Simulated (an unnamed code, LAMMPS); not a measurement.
# What went wrong? liquid Na(Br,F) at 1100 K (72 atoms)

Program: the unnamed code. The cell: 36 Na, 18 Br and 18 F.

Input file input.yaml:

```yaml
crystal:
  lattice:
    - [8.73586, 0.0, 0.0]
    - [0.0, 8.73586, 0.0]
    - [0.0, 0.0, 8.73586]
  atoms:
    - { symbol: Na, position: [0.03634, 0.91696, 0.26705] }
    - { symbol: Na, position: [0.93459, 0.09507, 0.99723] }
    - { symbol: Na, position: [0.58879, 0.71696, 0.5385] }
    - { symbol: Na, position: [0.86993, 0.78621, 0.4023] }
    - { symbol: Na, position: [0.3586, 0.13108, 0.81569] }
    - { symbol: Na, position: [0.50297, 0.45713, 0.40636] }
    - { symbol: Na, position: [0.03979, 0.06376, 0.46036] }
    - { symbol: Na, position: [0.47852, 0.37997, 0.79843] }
    - { symbol: Na, position: [0.68562, 0.30491, 0.9849] }
    - { symbol: Na, position: [0.98815, 0.6425, 0.09799] }
    - { symbol: Na, position: [0.51775, 0.62148, 0.97828] }
    - { symbol: Na, position: [0.27838, 0.49527, 0.68506] }
    - { symbol: Na, position: [0.2329, 0.82144, 0.49388] }
    - { symbol: Na, position: [0.61814, 0.97435, 0.68618] }
    - { symbol: Na, position: [0.46732, 0.9563, 0.39354] }
    - { symbol: Na, position: [0.96211, 0.89158, 0.67287] }
    - { symbol: Na, position: [0.25156, 0.64216, 0.99411] }
    - { symbol: Na, position: [0.75941, 0.80684, 0.03661] }
    [... 48 atom lines left out ...]
    - { symbol: F, position: [0.37138, 0.76461, 0.98928] }
    - { symbol: F, position: [0.8874, 0.47605, 0.81256] }
    - { symbol: F, position: [0.34657, 0.58145, 0.84244] }
    - { symbol: F, position: [0.78738, 0.62386, 0.04318] }
    - { symbol: F, position: [0.71701, 0.62491, 0.4119] }
    - { symbol: F, position: [0.44163, 0.93393, 0.20825] }
kpoints:
  mp_grid: { grid: [1, 1, 1] }
hamiltonian:
  xc: pbe
scf:
  occupations: { method: fermi_dirac, width: 0.05 }
  max_iter: 80
output:
  forces: true
```

Started as:

```console
> dft run input.yaml --threads 8 --pin off --max-ram 15872MiB --backend cpu --events-out ev --progress --plain --runs-dir out
```

Numbers of over 12 decimals in the logs are rounded to 6 here.

The log of the run:

```text
Engine: dft, x86_64-unknown-linux-gnu
Pseudopotentials: kind: paw
Pseudopotential: Na, paw, valence charge 9, recommended cutoff 420 eV (normal), Na.paw
Pseudopotential: Br, paw, valence charge 7, recommended cutoff 420 eV (normal), Br.paw
Pseudopotential: F, paw, valence charge 7, recommended cutoff 420 eV (normal), F.paw
[... 5 lines on functional and potentials left out ...]
Crystal: 72 atoms, lattice volume = 666.679 Å³
Basis set: ecut = 420 eV, 13133 PW (Γ), exchange–correlation on 120×120×120 points (8 copies of the dense FFT grid, shifted against one another)
Bands: 360, of which v1, the nominal top of the filled ones, is band 288 counted from 1 (287 counted from 0)
Symmetry: 1 space group operations
Space group: P1 (ITA 1), of the structure as read, at distance tolerance 8.7e-5 Å
k-points: 1
[... 7 lines on functional and potentials left out ...]
Initial density: superposition of atomic densities (neutral atoms: chi_scale 0, normalization atom), corrected by the library's trained network
Initial wavefunctions: pseudopotential atomic-orbital guess
Functional: x = pbe(κ = 0.804, μ = 0.219515), c = pbe(β = 0.066725)
SCF iter   1: F=—  HF=-118001.816667 eV  |F-HF|=—  |Δ(HF+E_count)|=         —  Δρ=3.52e-2  dr2=3.95e1  ethr=1.77e-3  ⟨swp⟩=9.0  Hψ=1853  notcnv=0  defer=42
preconditioner: auto → Resta (q_TF=auto, 2.663 Å⁻¹)  ε∞=2.9  [insulator: Δε(μ)=0.846 eV  Ē_g=23.642 eV  σ=0.050 eV  W_gap=1.00  n_scr=202 (ndim 8)  ℏωp=32.2 eV  f_vac=0.020  D(μ)=0.02/eV (n_scr^D=0)  ε∞_Penn≈2.9]
SCF iter   2: F=—  HF=-117991.066946 eV  |F-HF|=—  |Δ(HF+E_count)|=    1.07e1  Δρ=1.30e-2  dr2=5.40e0  ethr=1.77e-3  ⟨swp⟩=3.0  Hψ=679  notcnv=0  defer=65
SCF iter   3: F=—  HF=-117989.163557 eV  |F-HF|=—  |Δ(HF+E_count)|=    1.90e0  Δρ=5.45e-3  dr2=4.30e-1  ethr=9.38e-4  ⟨swp⟩=3.0  Hψ=431  notcnv=0  defer=40
automatic band count: iteration 3 solves 333 bands in place of 360: the levels show a gap, and the empty bands left out lie too high to hold charge; the band table lists the bands solved (type scf.n_extra_bands for more)
SCF iter   4: F=—  HF=-117989.004649 eV  |F-HF|=—  |Δ(HF+E_count)|=   1.59e-1  Δρ=3.18e-3  dr2=3.99e-2  ethr=7.47e-5  ⟨swp⟩=2.0  Hψ=552  notcnv=0  defer=40
SCF iter   5: F=—  HF=-117988.999982 eV  |F-HF|=—  |Δ(HF+E_count)|=   4.67e-3  Δρ=8.07e-4  dr2=2.84e-3  ethr=6.92e-6  ⟨swp⟩=2.0  Hψ=547  notcnv=0  defer=40
SCF iter   6: F=—  HF=-117989.000289 eV  |F-HF|=—  |Δ(HF+E_count)|=   3.07e-4  Δρ=2.82e-4  dr2=3.28e-4  ethr=4.93e-7  ⟨swp⟩=3.0  Hψ=627  notcnv=0  defer=40
SCF iter   7: F=—  HF=-117989.000266 eV  |F-HF|=—  |Δ(HF+E_count)|=   2.23e-5  Δρ=9.32e-5  dr2=3.56e-5  ethr=5.69e-8  ⟨swp⟩=2.0  Hψ=613  notcnv=0  defer=40
SCF iter   8: F=—  HF=-117989.000272 eV  |F-HF|=—  |Δ(HF+E_count)|=   5.26e-6  Δρ=2.76e-5  dr2=3.75e-6  ethr=6.18e-9  ⟨swp⟩=3.0  Hψ=628  notcnv=0  defer=40
SCF iter   9: F=-117989.000275 eV  HF=-117989.000275 eV  |F-HF|=1.13e-7  |Δ(HF+E_count)|=   3.22e-6  Δρ=8.80e-6  dr2=3.91e-7  ethr=1.16e-10  ⟨swp⟩=5.0  Hψ=1130  notcnv=0
SCF 1 converged in 9 iterations: F = -117989.000275 eV  dr2 = 3.91e-7
[...]
SCF converged after 9 iterations
Free energy (F): -117989.000275 eV
Harris-Foulkes:  -117989.000275 eV  (|F-HF|=1.13e-7)
Internal energy: -117989.000275 eV  (E = F + TS)
E sigma→0 (E₀):  -117989.000275 eV
Fermi energy:    14.649642 eV
--- Per-component energies (eV) ---
  E_band       = -3782.512843
  E_kinetic    = 11298.863836
  E_local      = -57227.156261  (includes V_loc(G=0)·N_el)
  E_nonlocal   = 7038.112218
  E_hartree    = 21877.681865
  E_xc         = -7879.310847
  E_vxc        = -5878.051805  (∫ρ·V_xc dr)
  E_paw        = -53545.064018  (= ΣΔE_a)
  E_vpaw       = -2769.686665  (= ΣTr[D̂ρ^β])
  E_aug_tail   = 0.037562  (compensation charges beyond the density's cutoff)
  E_ewald      = -39552.164630
  E_smearing   = -0.000000  (= −TS)
  E_closure    = -0.000000  (closes the sum)
  Σ components = -117989.000275   (vs F -117989.000275, Δ=0.00e0)
--- Forces (eV/Å), atoms counted from 1 ---
  atom   1  Na     5.57865810     1.28340631    -3.53532689
  atom   2  Na     2.40162947    -3.22295552    -1.64320246
  atom   3  Na     2.01511179     2.69569339    -3.97791862
  atom   4  Na     0.37296971    -3.20780682    -3.38121282
  atom   5  Na     4.84608424     1.65484853    -3.68089319
  atom   6  Na    10.52503772     6.94886656    -6.32088972
  atom   7  Na     5.07391300    -0.15344018     4.12823990
  atom   8  Na     3.56442739     3.79184611     1.29528361
  atom   9  Na     1.54642943    -4.40365129     0.90722292
  atom  10  Na    -0.10231821     1.71503853     3.58285209
  atom  11  Na     3.04997692     1.40735829    -7.31010037
  atom  12  Na     6.92082403    -2.39226433    -0.13595931
  atom  13  Na     1.56317622     2.07422657     4.74843589
  atom  14  Na    -1.60400497     3.64940084    -1.70441666
[...]
atom  71  F     -4.32440937     3.35776030     6.70697504
  atom  72  F      3.19687009    -1.14486064     2.51989702
  max |Σ_I F_I| component: 2.02e-4 eV/Å
```

Elapsed: 4.4 s, on 8 threads of AMD EPYC 7R13 (Zen 3), shared host; peak memory 1.1 GiB; 30 s of CPU time.

Against a sound run (Kohn-Sham DFT, PBE, PAW (set soft_2), plane waves):

* r.m.s. difference of force components: 4681 meV/Å
* longest difference of force vectors: 15310 meV/Å
* force difference over r.m.s. force: 1458 %

**Question.** What is wrong with this input, and how is it mended?

A lattice far too small: crystal.lattice = [[8.73586, 0.0, 0.0], [0.0, 8.73586, 0.0], [0.0, 0.0, 8.73586]].

The fix is to restore the lattice.

The run converged all the same, so the exit status doesn't show the fault.

[Logs are printed without paths, hosts, clocks, repeated set-up lines and the standing remarks that a program may print on its own settings, such as how far it seeks lower states.]

[Hosts, paths, dates, database ids (printed as entryN), source tags and the programs' standing remarks are cut or masked in the printed files.]
